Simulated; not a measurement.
# ZrB2/SiC/HfB2: conductance for both polarities, part 2 of 6

Both polarities of the barrier in ZrB2/SiC/HfB2, relaxed and compared. The lower electrode is ZrB2 AlB2(0001), the upper one HfB2 AlB2(0001); the barrier is SiC wurtzite(0001) (whole bilayers). In the first transport cell, after relaxation, the nearest pair of electrode and barrier is Zr–C at 2.22 Å, along the normal, at the lower face and Hf–Si at 2.89 Å, along the normal, at the upper one. All share a net of side 3.09 Å, which strains the lower electrode by -2.8 %, the upper one by -1.9 % and the barrier by +0.0 %, against typed lattice constants near PBE's. The first steps treat the bulk electrodes alone.

PBE DFT, plane waves, PAW files (the session's first sound run).

So far: Set-up; Layer spacing of the electrode, electrode ZrB2 AlB2(0001).

## (3) Layer spacing of the electrode, electrode HfB2 AlB2(0001)

System of this step: HfB2. Symmetry: P6/mmm, No. 191, hexagonal system. Conventional cell: a = 3.090 Å, b = 3.090 Å, c = 3.537 Å, α = 90.00°, β = 90.00°, γ = 120.00°. Nearest to Hf lie 12 B at 2.51 Å. Nearest to B lie 3 B at 1.78 Å and 6 Hf at 2.51 Å. Farther neighbours are not listed.

The electrode is held to the junction's net and relaxed along the normal; its spacing is used for the ideal lead layers.

Input file input.yaml:

```yaml
crystal:
  lattice:
    - [3.09, 0.0, 0.0]
    - [-1.545, 2.6760184977, 0.0]
    - [0.0, 0.0, 3.5365333333]
  atoms:
    - { symbol: Hf, position: [0.0, 0.0, 0.0] }
    - { symbol: B, position: [0.3333333333, 0.6666666667, 0.5] }
    - { symbol: B, position: [0.6666666667, 0.3333333333, 0.5] }
kpoints:
  mp_grid: { grid: [12, 12, 9] }
scf:
  occupations: { method: fermi_dirac, width: 0.1 }
  max_iter: 150
hamiltonian:
  xc: pbe
relax:
  f_tol: 0.01
  max_steps: 40
  cell: { fix: [a, b, angles] }
```

The run is started by

```sh
> dft run input.yaml --threads 4 --pin off --max-ram 10240MiB --backend cpu --events-out ev --progress --plain --runs-dir out
```

Numbers of over 12 decimals in the logs are rounded to 6 here.

What it wrote:

```text
[...]
Crystal: 3 atoms, lattice volume = 29.243 Å³
Basis set: ecut = 420 eV, 563 PW (Γ), exchange–correlation on 48×48×48 points (8 copies of the dense FFT grid, shifted against one another)
Bands: 20, of which v1, the nominal top of the filled ones, is band 16 counted from 1 (15 counted from 0)
Symmetry: 24 space group operations
[...]
k-points: 95 of 1296
[...]
SCF iter   1: F=—  HF=-16036.185571 eV  |F-HF|=—  |Δ(HF+E_count)|=         —  Δρ=1.69e-3  dr2=8.02e-4  ethr=1.77e-3  ⟨swp⟩=4.2  Hψ=7406  notcnv=0
[...]
SCF iter   6: F=-16036.185298 eV  HF=-16036.185298 eV  |F-HF|=8.37e-10  |Δ(HF+E_count)|=   7.21e-9  Δρ=2.71e-6  dr2=1.66e-9  ethr=1.22e-10  ⟨swp⟩=2.7  Hψ=7159  notcnv=0
SCF 1 converged in 6 iterations: F = -16036.185298 eV  dr2 = 1.66e-9
[...]
relax step   1: F+E_penalty+E_count = -16036.18529844 eV  Δ(F+E_penalty+E_count) = +0.000e0 eV  max|allowed force component| = 1.480e-16 eV/Å  Δτ_max = 0.0000 Å  P = +6.365 GPa  Ω = 29.243 Å³  fix = [a, b, alpha, beta, gamma]  reactions: a +10.603, b +10.603 GPa  (6 SCF iters, dr2 threshold 1.00e-7 eV, accepted)
Crystal: 3 atoms, lattice volume = 29.023 Å³
[...]
SCF iter   5: F=-16036.186016 eV  HF=-16036.186016 eV  |F-HF|=5.64e-9  |Δ(HF+E_count)|=   8.40e-8  Δρ=1.22e-5  dr2=1.07e-8  ethr=9.37e-10  ⟨swp⟩=4.3  Hψ=6884  notcnv=0
SCF 2 converged in 5 iterations: F = -16036.186016 eV  dr2 = 1.07e-8
relax step   2: F+E_penalty+E_count = -16036.18601607 eV  Δ(F+E_penalty+E_count) = -7.176e-4 eV  max|allowed force component| = 3.022e-16 eV/Å  Δτ_max = 0.0000 Å  P = +8.236 GPa  Ω = 29.023 Å³  energy of the carried Pulay correction = +2.492e-4 eV  fix = [a, b, alpha, beta, gamma]  reactions: a +11.627, b +11.627 GPa  (5 SCF iters, dr2 threshold 3.00e-7 eV, accepted)
Crystal: 3 atoms, lattice volume = 29.113 Å³
[...]
SCF iter   4: F=-16036.186314 eV  HF=-16036.186314 eV  |F-HF|=5.79e-8  |Δ(HF+E_count)|=   5.64e-8  Δρ=2.38e-5  dr2=8.16e-8  ethr=9.37e-10  ⟨swp⟩=4.2  Hψ=6912  notcnv=0
SCF 3 converged in 4 iterations: F = -16036.186314 eV  dr2 = 8.16e-8
relax step   3: F+E_penalty+E_count = -16036.18631390 eV  Δ(F+E_penalty+E_count) = -2.978e-4 eV  max|allowed force component| = 1.480e-16 eV/Å  Δτ_max = 0.0000 Å  P = +7.462 GPa  Ω = 29.113 Å³  energy of the carried Pulay correction = +1.472e-4 eV  fix = [a, b, alpha, beta, gamma]  reactions: a +11.202, b +11.202 GPa  (4 SCF iters, dr2 threshold 3.00e-7 eV, accepted)
[...]
SCF iter   6: F=-16036.186162 eV  HF=-16036.186162 eV  |F-HF|=9.09e-12  |Δ(HF+E_count)|=  1.82e-11  Δρ=5.03e-8  dr2=3.15e-13  ethr=1.00e-12  ⟨swp⟩=4.5  Hψ=8970  notcnv=0
SCF 4 converged in 6 iterations: F = -16036.186162 eV  dr2 = 3.15e-13
relax step   4: F+E_penalty+E_count = -16036.18616200 eV  Δ(F+E_penalty+E_count) = +1.519e-4 eV  max|allowed force component| = 1.850e-16 eV/Å  Δτ_max = 0.0000 Å  P = +7.456 GPa  Ω = 29.113 Å³  fix = [a, b, alpha, beta, gamma]  reactions: a +11.199, b +11.199 GPa  stress off target by 3.14e-2 GPa on what of the cell is left free  SCF on the basis re-selected at this cell (its energy is not comparable with the rows above)  (6 SCF iters)
[...]
SCF converged after 6 iterations
Free energy (F): -16036.186162 eV
[...]
Internal energy: -16036.178569 eV  (E = F + TS)
E sigma→0 (E₀):  -16036.182365 eV
Entropy (-TS):   -0.007593 eV (-2.531 meV/atom)
Fermi energy:    21.009172 eV
[...]
--- Stress (GPa, compression-positive) ---
       11.199483       0.000000       0.000000
       -0.000000      11.199483       0.000000
        0.000000       0.000000      -0.031382
  P = ⅓ Tr σ = 7.4559 GPa (74.559 kbar)
--- Relaxed structure (3 steps of the walk, 3 accepted, 1 SCFs on fresh bases) ---
[...]
cell:  # Å, volume = 29.1131 Å³
    - [3.090000, 0, 0.0]
    - [-1.545000, 2.676018, 0.0]
    - [0.0, 0.0, 3.520800]
  atoms:
    - { symbol: Hf, position: [0, 0, 0.0] }
    - { symbol: B, position: [0.333333, 0.666667, 0.5] }
    - { symbol: B, position: [0.666667, 0.333333, 0.5] }
```

Run time: 3.2 s. Hardware: 4 threads of Arm Neoverse V1, shared host; peak memory 0.36 GiB; 12 s of CPU time.

The steps of the relaxation:

| step | energy less that of the first step (eV) | largest force component (eV/Å) | pressure (GPa) | volume (Å³) |
| --- | --- | --- | --- | --- |
| 1 | 0.0000 | 0.0000 | 6.37 | 29.24 |
| 2 | -0.0007 | 0.0000 | 8.24 | 29.02 |
| 3 | -0.0010 | 0.0000 | 7.46 | 29.11 |
| 4* | -0.0009 | 0.0000 | 7.46 | 29.11 |

Relaxation steps marked * repeat the geometry before them on a plane-wave basis chosen anew for their cell, so energy and pressure can jump there.

The run keeps the 24 symmetry operations that it works with, so distortions that break them were not tested.

| conventional cell, symmetrised | before | after | change |
| --- | --- | --- | --- |
| a (Å) | 3.090 | 3.090 | +0.0 % |
| b (Å) | 3.090 | 3.090 | +0.0 % |
| c (Å) | 3.537 | 3.521 | -0.4 % |
| volume (Å³/atom) | 9.75 | 9.70 | -0.4 % |

The relaxed structure:

```xyz
3
Lattice="3.0900 0.0000 0.0000 -1.5450 2.6760 0.0000 0.0000 0.0000 3.5208" Properties=species:S:1:pos:R:3 pbc="T T T"
Hf    0.0000    0.0000    0.0000
B     0.0000    1.7840    1.7604
B     1.5450    0.8920    1.7604
```

This step gave:

* free energy: -16036.1862 eV
* Fermi energy: 21.01 eV
* pressure: 7.456 GPa

The cell shrank by 0.4 % in volume.

## (4) Relaxing the interfaces, box 40.4 Å, polarity C face on the lower electrode

System of this step: ZrB2/SiC/HfB2. The cell holds 20 atoms: 8 B, 2 Zr, 4 C, 4 Si and 2 Hf. Its edges and angles: a = 3.090 Å, b = 3.090 Å, c = 40.434 Å, α = 90.0°, β = 90.0°, γ = 120.0°. Vacuum lies along c.

The starting distances are typed guesses, too rough for a quantity that is exponential in distance. A short slab in vacuum serves: only the barrier and the layers next to it are taken over, and later cells can add or drop layers in the barrier's middle. The dipole correction removes the field that unlike faces would set up across the vacuum.

Input file input.yaml:

```yaml
crystal:
  lattice:
    - [3.09, 0.0, 0.0]
    - [-1.545, 2.6760184977, 0.0]
    - [0.0, 0.0, 40.433905283]
  atoms:
    - { symbol: B, position: [0.33333333, 0.66666667, 0.1978537553] }
    - { symbol: B, position: [0.66666667, 0.33333333, 0.1978537553] }
    - { symbol: Zr, position: [0.0, 0.0, 0.2426222505] }
    - { symbol: B, position: [0.33333333, 0.66666667, 0.2873907456] }
    - { symbol: B, position: [0.66666667, 0.33333333, 0.2873907456] }
    - { symbol: Zr, position: [0.0, 0.0, 0.3321592408] }
    - { symbol: C, position: [0.0, 0.0, 0.3954724425] }
    - { symbol: Si, position: [0.33333333, 0.66666667, 0.4108953901] }
    - { symbol: C, position: [0.33333333, 0.66666667, 0.4581673512] }
    - { symbol: Si, position: [0.0, 0.0, 0.4735902988] }
    - { symbol: C, position: [0.0, 0.0, 0.5208622599] }
    - { symbol: Si, position: [0.33333333, 0.66666667, 0.5362852075] }
    - { symbol: C, position: [0.33333333, 0.66666667, 0.5835571686] }
    - { symbol: Si, position: [0.0, 0.0, 0.5989801162] }
    - { symbol: Hf, position: [0.0, 0.0, 0.6709494196] }
    - { symbol: B, position: [0.33333333, 0.66666667, 0.7146816947] }
    - { symbol: B, position: [0.66666667, 0.33333333, 0.7146816947] }
    - { symbol: Hf, position: [0.0, 0.0, 0.7584139697] }
    - { symbol: B, position: [0.33333333, 0.66666667, 0.8021462447] }
    - { symbol: B, position: [0.66666667, 0.33333333, 0.8021462447] }
kpoints:
  mp_grid: { grid: [8, 8, 1] }
scf:
  occupations: { method: fermi_dirac, width: 0.1 }
  max_iter: 150
hamiltonian:
  xc: pbe
efield:
  axis: 3
  dipole_correction: true
relax:
  f_tol: 0.04
  max_steps: 90
output:
  forces: true
```

What it wrote:

```text
[...]
Crystal: 20 atoms, lattice volume = 334.344 Å³
Basis set: ecut = 420 eV, 6507 PW (Γ), exchange–correlation on 48×48×576 points (8 copies of the dense FFT grid, shifted against one another)
Bands: 86, of which v1, the nominal top of the filled ones, is band 66 counted from 1 (65 counted from 0)
Symmetry: 6 space group operations
[...]
k-points: 10 of 64 (time reversal used)
[...]
SCF iter   1: F=—  HF=-44610.098135 eV  |F-HF|=—  |Δ(HF+E_count)|=         —  Δρ=1.26e-2  dr2=4.34e1  ethr=1.77e-3  p=-0.014 e·Å  D=-7.50e-3 V/Å  ΔV_dip=0.30 eV  dr2_dipole=1.56e1  V_vac-E_F(+/−)=6.09/5.78 eV  ⟨swp⟩=7.0  Hψ=4147  notcnv=0  defer=50
efield: sawtooth ramp at fractional position 0.9500 (placed from the atoms, in the widest stretch of the axis that holds none; the zero of the levels goes with the place), width 0.1000; the density the first Hamiltonian is built on has a dipole p = -0.014 e·Å; the dipole correction subtracts the counter field D = -7.50e-3 V/Å, which shifts the + side's vacuum level by +0.30 eV against the − side's; the planar-averaged density in the ramp window peaks in size at 1.8e-4 e/Å³
[...]
SCF iter   2: F=—  HF=-44611.602582 eV  |F-HF|=—  |Δ(HF+E_count)|=    1.50e0  Δρ=2.85e-2  dr2=2.02e2  ethr=1.77e-3  p=0.075 e·Å  D=4.06e-2 V/Å  ΔV_dip=-1.64 eV  dr2_dipole=2.28e2  V_vac-E_F(+/−)=5.77/7.41 eV  ⟨swp⟩=3.0  Hψ=1350  notcnv=0  defer=73  recentre
[...]
SCF iter  10: F=-44609.640780 eV  HF=-44609.640785 eV  |F-HF|=4.51e-6  |Δ(HF+E_count)|=   1.45e-6  Δρ=1.31e-5  dr2=4.09e-6  ethr=3.03e-8  p=-0.002 e·Å  D=-1.03e-3 V/Å  ΔV_dip=0.04 eV  dr2_dipole=1.24e-6  V_vac-E_F(+/−)=6.24/6.20 eV  ⟨swp⟩=3.9  Hψ=3134  notcnv=0
SCF 1 converged in 10 iterations: F = -44609.640780 eV  dr2 = 4.09e-6
[...]
relax step   1: F+E_penalty+E_count = -44609.64078038 eV  Δ(F+E_penalty+E_count) = +0.000e0 eV  max|allowed force component| = 1.149e0 eV/Å  Δτ_max = 0.0000 Å  (10 SCF iters, dr2 threshold 4.00e-5 eV, accepted)
[...]
SCF iter   1: F=—  HF=-44610.599089 eV  |F-HF|=—  |Δ(HF+E_count)|=         —  Δρ=1.92e-2  dr2=8.00e0  ethr=3.10e-3  p=-0.002 e·Å  D=-1.03e-3 V/Å  ΔV_dip=0.04 eV  dr2_dipole=2.05e0  V_vac-E_F(+/−)=6.21/6.17 eV  ⟨swp⟩=5.0  Hψ=2694  notcnv=0  defer=57
efield: sawtooth ramp at fractional position 0.9500 (handed on by an earlier solve), width 0.1000; the density the first Hamiltonian is built on has a dipole p = -0.002 e·Å; the dipole correction subtracts the counter field D = -1.03e-3 V/Å, which shifts the + side's vacuum level by +0.04 eV against the − side's; the planar-averaged density in the ramp window peaks in size at 2.3e-6 e/Å³
[...]
SCF iter   2: F=—  HF=-44610.270986 eV  |F-HF|=—  |Δ(HF+E_count)|=   3.28e-1  Δρ=1.11e-2  dr2=1.16e0  ethr=3.10e-3  p=-0.009 e·Å  D=-4.86e-3 V/Å  ΔV_dip=0.20 eV  dr2_dipole=2.12e-2  V_vac-E_F(+/−)=6.14/5.94 eV  ⟨swp⟩=2.8  Hψ=1470  notcnv=0  defer=71
[...]
SCF iter   8: F=-44610.057993 eV  HF=-44610.058016 eV  |F-HF|=2.34e-5  |Δ(HF+E_count)|=   2.40e-7  Δρ=3.45e-5  dr2=2.44e-5  ethr=6.25e-8  p=-0.002 e·Å  D=-1.26e-3 V/Å  ΔV_dip=0.05 eV  dr2_dipole=4.01e-6  V_vac-E_F(+/−)=6.09/6.04 eV  ⟨swp⟩=3.6  Hψ=3393  notcnv=0
SCF 2 converged in 8 iterations: F = -44610.057993 eV  dr2 = 2.44e-5
relax step   2: F+E_penalty+E_count = -44610.05799282 eV  Δ(F+E_penalty+E_count) = -4.172e-1 eV  max|allowed force component| = 7.848e-1 eV/Å  Δτ_max = 0.1942 Å  (8 SCF iters, dr2 threshold 8.25e-5 eV, accepted)
SCF iter   1: F=—  HF=-44610.411593 eV  |F-HF|=—  |Δ(HF+E_count)|=         —  Δρ=1.37e-2  dr2=7.27e0  ethr=3.10e-3  p=-0.002 e·Å  D=-1.26e-3 V/Å  ΔV_dip=0.05 eV  dr2_dipole=2.88e-1  V_vac-E_F(+/−)=6.06/6.01 eV  ⟨swp⟩=4.8  Hψ=2410  notcnv=0  defer=42
[...]
SCF iter   8: F=-44610.124359 eV  HF=-44610.124362 eV  |F-HF|=2.80e-6  |Δ(HF+E_count)|=   1.12e-5  Δρ=3.65e-5  dr2=1.05e-5  ethr=2.92e-8  p=-0.003 e·Å  D=-1.58e-3 V/Å  ΔV_dip=0.06 eV  dr2_dipole=5.15e-7  V_vac-E_F(+/−)=6.06/6.00 eV  ⟨swp⟩=5.7  Hψ=2961  notcnv=0
SCF 3 converged in 8 iterations: F = -44610.124359 eV  dr2 = 1.05e-5
relax step   3: F+E_penalty+E_count = -44610.12435938 eV  Δ(F+E_penalty+E_count) = -6.637e-2 eV  max|allowed force component| = 4.067e-1 eV/Å  Δτ_max = 0.1902 Å  (8 SCF iters, dr2 threshold 3.85e-5 eV, accepted)
[...]
relax step   4: F+E_penalty+E_count = -44610.14780206 eV  Δ(F+E_penalty+E_count) = -2.344e-2 eV  max|allowed force component| = 1.428e-1 eV/Å  Δτ_max = 0.0658 Å  (7 SCF iters, dr2 threshold 4.44e-5 eV, accepted)
[...]
relax step   5: F+E_penalty+E_count = -44610.14908234 eV  Δ(F+E_penalty+E_count) = -1.280e-3 eV  max|allowed force component| = 2.638e-2 eV/Å  Δτ_max = 0.0115 Å  (7 SCF iters, dr2 threshold 2.51e-6 eV, accepted)
[...]
SCF iter   3: F=-44610.149083 eV  HF=-44610.149083 eV  |F-HF|=3.07e-8  |Δ(HF+E_count)|=   1.63e-8  Δρ=1.66e-6  dr2=3.29e-8  ethr=7.58e-11  p=-0.003 e·Å  D=-1.89e-3 V/Å  ΔV_dip=0.08 eV  dr2_dipole=1.67e-8  V_vac-E_F(+/−)=6.06/5.98 eV  ⟨swp⟩=5.0  Hψ=3212  notcnv=0
SCF 6 converged in 3 iterations: F = -44610.149083 eV  dr2 = 3.29e-8
relax step   6: F+E_penalty+E_count = -44610.14908258 eV  Δ(F+E_penalty+E_count) = -2.400e-7 eV  max|allowed force component| = 2.640e-2 eV/Å  Δτ_max = 0.0000 Å  (3 SCF iters, accepted)
SCF converged after 3 iterations
Free energy (F): -44610.149083 eV
[...]
Internal energy: -44609.906181 eV  (E = F + TS)
E sigma→0 (E₀):  -44610.027632 eV
Entropy (-TS):   -0.242902 eV (-12.145 meV/atom)
Fermi energy:    6.441329 eV
Dipole field:    D = -0.002027 V/Å  (p = -0.003745 e·Å, saw-weighted, corrected)
Work function:   Φ+ = 6.0590 eV   Φ− = 5.9771 eV
Levels:          The Fermi level and band energies are counted from a zero that moves with the ramp; work functions are not
[...]
--- Forces (eV/Å), atoms counted from 1 ---
  atom   1  B      0.00000000    -0.00000000     0.00159232
  atom   2  B      0.00000000     0.00000000     0.00152573
  atom   3  Zr    -0.00000000    -0.00000000    -0.00184119
  atom   4  B      0.00000000    -0.00000000     0.00209322
  atom   5  B      0.00000000     0.00000000     0.00318423
  atom   6  Zr     0.00000000    -0.00000000     0.00328416
  atom   7  C      0.00000000    -0.00000000    -0.00702942
  atom   8  Si     0.00000000     0.00000000     0.01082152
  atom   9  C      0.00000000     0.00000000    -0.00590936
  atom  10  Si     0.00000000    -0.00000000     0.01054604
  atom  11  C      0.00000000    -0.00000000    -0.02638917
  atom  12  Si     0.00000000     0.00000000     0.01419145
  atom  13  C      0.00000000     0.00000000    -0.00658056
  atom  14  Si     0.00000000    -0.00000000     0.01009033
  atom  15  Hf     0.00000000    -0.00000000    -0.00694006
  atom  16  B     -0.00000000    -0.00000000    -0.00175315
  atom  17  B      0.00000000     0.00000000    -0.00190334
  atom  18  Hf     0.00000000    -0.00000000     0.00187222
  atom  19  B      0.00000000    -0.00000000    -0.00025730
  atom  20  B     -0.00000000     0.00000000    -0.00044424
  max |Σ_I F_I| component: 1.53e-4 eV/Å
--- Relaxed structure (6 steps of the walk, 6 accepted, 0 SCFs on fresh bases) ---
  F+E_penalty+E_count = -44610.14908258 eV   max|allowed force component| = 2.640e-2 eV/Å
  atoms:
    - { symbol: B, position: [0.333333, 0.666667, 0.207051] }
    - { symbol: B, position: [0.666667, 0.333333, 0.207054] }
    - { symbol: Zr, position: [4.7236987475379656e-17, -4.218847523354097e-17, 0.248720] }
    - { symbol: B, position: [0.333333, 0.666667, 0.293891] }
    - { symbol: B, position: [0.666667, 0.333333, 0.293893] }
    - { symbol: Zr, position: [4.7034659038844116e-17, -4.218847523354099e-17, 0.338137] }
    - { symbol: C, position: [3.3006825065438685e-17, -4.218847523354097e-17, 0.393088] }
    - { symbol: Si, position: [0.333333, 0.666667, 0.407710] }
    - { symbol: C, position: [0.333333, 0.666667, 0.455454] }
    - { symbol: Si, position: [3.218165677464334e-17, -4.218847523354097e-17, 0.470714] }
    - { symbol: C, position: [3.239085375511911e-17, -4.218847523354097e-17, 0.518110] }
    - { symbol: Si, position: [0.333333, 0.666667, 0.533593] }
    - { symbol: C, position: [0.333333, 0.666667, 0.580932] }
    - { symbol: Si, position: [3.370346527261508e-17, -4.218847523354097e-17, 0.597011] }
    - { symbol: Hf, position: [3.2780696995612294e-17, -4.218847523354097e-17, 0.668430] }
    - { symbol: B, position: [0.333333, 0.666667, 0.711523] }
    - { symbol: B, position: [0.666667, 0.333333, 0.711575] }
    - { symbol: Hf, position: [3.261516261608969e-17, -4.218847523354097e-17, 0.755796] }
    - { symbol: B, position: [0.333333, 0.666667, 0.796707] }
    - { symbol: B, position: [0.666667, 0.333333, 0.796713] }
```

The job ended after 41 s (4 threads; peak memory 1 GiB; 2.6 min of CPU time).

Relaxation path:

| step | energy less that of the first step (eV) | largest force component (eV/Å) |
| --- | --- | --- |
| 1 | 0.0000 | 1.1493 |
| 2 | -0.4172 | 0.7848 |
| 3 | -0.4836 | 0.4067 |
| 4 | -0.5070 | 0.1428 |
| 5 | -0.5083 | 0.0264 |
| 6 | -0.5083 | 0.0264 |

The run keeps the 6 symmetry operations that it works with, so distortions that break them were not tested.

The atoms that moved most (Å):

| atom | dx | dy | dz | length |
| --- | --- | --- | --- | --- |
| B2 | 0.000 | 0.000 | 0.372 | 0.372 |
| B1 | 0.000 | 0.000 | 0.372 | 0.372 |
| B5 | 0.000 | 0.000 | 0.263 | 0.263 |
| B4 | 0.000 | 0.000 | 0.263 | 0.263 |
| Zr3 | 0.000 | 0.000 | 0.247 | 0.247 |
| Zr6 | 0.000 | 0.000 | 0.242 | 0.242 |
| B19 | 0.000 | 0.000 | -0.220 | 0.220 |
| B20 | 0.000 | 0.000 | -0.220 | 0.220 |

This step gave:

```
free energy               : -44610.1491 eV
Fermi energy              : 6.441 eV
work function, upper face : 6.059 eV
work function, lower face : 5.977 eV
dipole moment             : -0.003745 e·Å
dipole field              : -0.002027 V/Å
```

The largest force component on a free atom ends at 0.026 eV/Å. The work functions of the outer faces are 5.98 and 6.06 eV.

(Continued in part 3 of 6.)

[Logs are printed without paths, hosts, clocks, repeated set-up lines and the standing remarks that a program may print on its own settings, such as how far it seeks lower states.]

[Hosts, paths, dates, database ids (printed as entryN), source tags and the programs' standing remarks are cut or masked in the printed files.]
